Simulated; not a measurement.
# Simulated STM of Cr monolayer on Rh(100), started antiferromagnetic, part 2 of 2

Aim: Tersoff-Hamann images and vacuum spectra of Cr monolayer on Rh(100), started antiferromagnetic.

Plane-wave DFT, PBE, built-in PAW (the session's first sound run).

So far, work function, upper face (eV): step 2 (relaxation) 4.46.

## (3) Band densities for the images (continued)

Band density in the ca plane at fractional y = 0.000, with atoms of Rh and Cr within 0.2 Å of it.

Ten steps, logarithmic in the rise over the least value, from '0' (0.00 Å⁻³) to '9' (0.78 Å⁻³), each cell a mean:
```
35789863000246876311114798743110000000000000
23577641122135764212222466532110000000000000
12344322454223432235542223332110000000000000
11121125686521111357864212222100000000000000
01110137888731002478875212222100000000000000
01111136787631011468874212222100000000000000
11233223576322221247753222322100000000000000
13456531343224553123432344432110000000000000
24688852111146875211113677642110000000000000
35799973000257876310014899753110000000000000
```
Columns run along c (16.0 Å, from fractional 0.29 to 0.94 of the cell), rows up along a (3.8 Å). Atoms in or near the plane, at fractional coordinates: Rh at (0.35, 0.00), Rh at (0.42, 0.50), Rh at (0.50, 0.00), Rh at (0.58, 0.50), Cr at (0.65, 0.00).

By hand: a state at energy E under a flat barrier decays with κ = 0.512 √(barrier in eV) Å⁻¹. For the window at +0.1 V the mean barrier is 4.50 − (+0.05) = 4.45 eV, so κ = 1.08 Å⁻¹ for states at the zone centre; the fit gives 1.07 Å⁻¹. The two agree.

Over the biases and setpoints the corrugation runs from 0.0025 to 0.086 Å.

## (4) Varying the input

A run with a changed input: it repeats the earlier run that gave the images with kpoints.mp_grid.grid from [16, 16, 1] to [4, 4, 1]; its output block differs too.

Input file input.yaml:

```yaml
crystal:
  lattice:
    - [3.8, 0.0, 0.0]
    - [0.0, 3.8, 0.0]
    - [0.0, 0.0, 24.575915493]
  atoms:
    - { symbol: Rh, position: [0.0, 0.0, 0.3458670747] }
    - { symbol: Rh, position: [0.5, 0.5, 0.3458670747] }
    - { symbol: Rh, position: [0.0, 0.5, 0.4231785385] }
    - { symbol: Rh, position: [0.5, 0.0, 0.4231785385] }
    - { symbol: Rh, position: [0.0, 0.0, 0.5007754925] }
    - { symbol: Rh, position: [0.5, 0.5, 0.5007754933] }
    - { symbol: Rh, position: [0.0, 0.5, 0.581512366] }
    - { symbol: Rh, position: [0.5, 0.0, 0.581512366] }
    - { symbol: Cr, position: [0.0, 0.0, 0.6543285288], spin: 3.0 }
    - { symbol: Cr, position: [0.5, 0.5, 0.6543285429], spin: -3.0 }
magnetization:
  spin_polarized: true
kpoints:
  mp_grid: { grid: [4, 4, 1] }
hamiltonian:
  xc: pbe
scf:
  occupations: { method: fermi_dirac, width: 0.05 }
  convergence: { dr2_threshold: 1.0e-09 }
  n_extra_bands: 22
efield:
  axis: 3
  dipole_correction: true
  ramp_position: 0.97
  ramp_width: 0.06
output:
  band_densities: [{ e_range: [-0.5, 0] }, { e_range: [0, 0.5] }]
  write_potential: true
  write_density: true
  volumetric_format: npy
```

Command:

```
> dft run input.yaml --threads 4 --pin off --max-ram 6144MiB --backend cpu --events-out ev --progress --plain --runs-dir out
```

Wall time 7.5 s (4 threads of AMD EPYC 9R45, shared host); peak memory 1.3 GiB; 28 s of CPU time.

| quantity | this run | earlier run | difference |
| --- | --- | --- | --- |
| work function, upper face (eV) | 4.479 | 4.496 | -0.017 |
| work function, lower face (eV) | 5.141 | 5.009 | 0.13 |
| dipole along the normal (e·Å) | 0.05281 | 0.04092 | 0.012 |
| decay constant at -0.5 V (Å⁻¹) | 1.137 | 1.126 | 0.011 |
| corrugation at -0.5 V, setpoint from 3 Å (Å) | 0.01531 | 0.01637 | -0.0011 |
| corrugation at -0.5 V, setpoint from 3 Å, polarised tip (Å) | 0.09673 | 0.09213 | 0.0046 |
| decay constant at +0.5 V (Å⁻¹) | 1.144 | 1.087 | 0.057 |
| corrugation at +0.5 V, setpoint from 3 Å (Å) | 0.02918 | 0.02081 | 0.0084 |

What moves beyond 0.01 in its unit (for the dipole 0.5 % and 5e-5 e·Å, for corrugations under 0.1 Å a tenth of their size): dipole along the normal (+0.0119 e·Å), work function, lower face (+0.132 eV), decay constant at +0.5 V (+0.0567 Å⁻¹), corrugation at +0.5 V, setpoint from 3 Å (+0.00837 Å) and work function, upper face (-0.0165 eV), among others.

The change shows in the results, which are not taken further.

## (5) The same run with other settings

An input spoilt on purpose, to show how the run answers: it repeats the earlier run that gave the images with efield.axis from 3 to 0, and scf.max_iter set to 75; its output block differs too.

input.yaml, as its differences from that of step 4:

```diff
@@ -19,3 +19,3 @@
 kpoints:
-  mp_grid: { grid: [4, 4, 1] }
+  mp_grid: { grid: [16, 16, 1] }
 hamiltonian:
@@ -26,4 +26,5 @@
   n_extra_bands: 22
+  max_iter: 75
 efield:
-  axis: 3
+  axis: 0
   dipole_correction: true
```

It took 0.02 s on 4 threads; peak memory 0.044 GiB.

The input was rejected at the start.

The program's message: “Error: invalid value for `efield.axis`: must be in [1, 3]; got 0”

The fault put into the input: an axis of 0, outside the range 1 to 3.

## (6) What came out

```yaml
work_function: 4.50 eV
filled_states_sample_bias_minus_0p1_v_setpoint_the_mean_density_at_3_a: corrugation 0.086 Å, highest over Rh
filled_states_sample_bias_minus_0p1_v_setpoint_the_mean_density_at_5_a: corrugation 0.015 Å, highest over Rh
filled_states_sample_bias_minus_0p5_v_setpoint_the_mean_density_at_3_a: corrugation 0.016 Å, highest over Rh
filled_states_sample_bias_minus_0p5_v_setpoint_the_mean_density_at_5_a: corrugation 0.0066 Å, too flat to name a site
filled_states_sample_bias_minus_1_v_setpoint_the_mean_density_at_3_a: corrugation 0.0096 Å, too flat to name a site
filled_states_sample_bias_minus_1_v_setpoint_the_mean_density_at_5_a: corrugation 0.0067 Å, too flat to name a site
empty_states_sample_bias_plus_0p1_v_setpoint_the_mean_density_at_3_a: corrugation 0.016 Å, highest 1.3 Å off the nearest upper atom (Cr)
empty_states_sample_bias_plus_0p1_v_setpoint_the_mean_density_at_5_a: corrugation 0.0025 Å, too flat to name a site
empty_states_sample_bias_plus_0p5_v_setpoint_the_mean_density_at_3_a: corrugation 0.021 Å, highest 1.3 Å off the nearest upper atom (Cr)
empty_states_sample_bias_plus_0p5_v_setpoint_the_mean_density_at_5_a: corrugation 0.0027 Å, too flat to name a site
empty_states_sample_bias_plus_1_v_setpoint_the_mean_density_at_3_a: corrugation 0.082 Å, highest over Cr
empty_states_sample_bias_plus_1_v_setpoint_the_mean_density_at_5_a: corrugation 0.013 Å, highest over Cr
```

What this shows: The bright spots lie over Rh in the filled states and over a site between the upper atoms or, by bias and height, over Cr in the empty states, with corrugations from 0.0025 to 0.086 Å. Between 3 and 5 Å the density falls as exp(−2κz) with κ from 1.07 to 1.15 Å⁻¹, so the current drops by a factor of 8.5 to 10.0 per ångström. A spin-polarised tip changes the corrugation; over all biases run the largest change is from 0.021 to 0.17 Å. Atoms of opposite moment, alike to a plain tip, then look different. Windows of 0.1 eV or less hold few states of the mesh, so their images are sensitive to sampling. The Tersoff-Hamann model takes an s-wave tip and leaves out forces between tip and sample. The in-plane cell was held at the value typed in, not relaxed. The magnetic order is the one reached from the typed start; other orders were not compared. Spin-orbit coupling is left out, which matters for the bands of elements this heavy.

[Logs are printed without paths, hosts, clocks, repeated set-up lines and the standing remarks that a program may print on its own settings, such as how far it seeks lower states.]

[Hosts, paths, dates, database ids (printed as entryN), source tags and the programs' standing remarks are cut or masked in the printed files.]
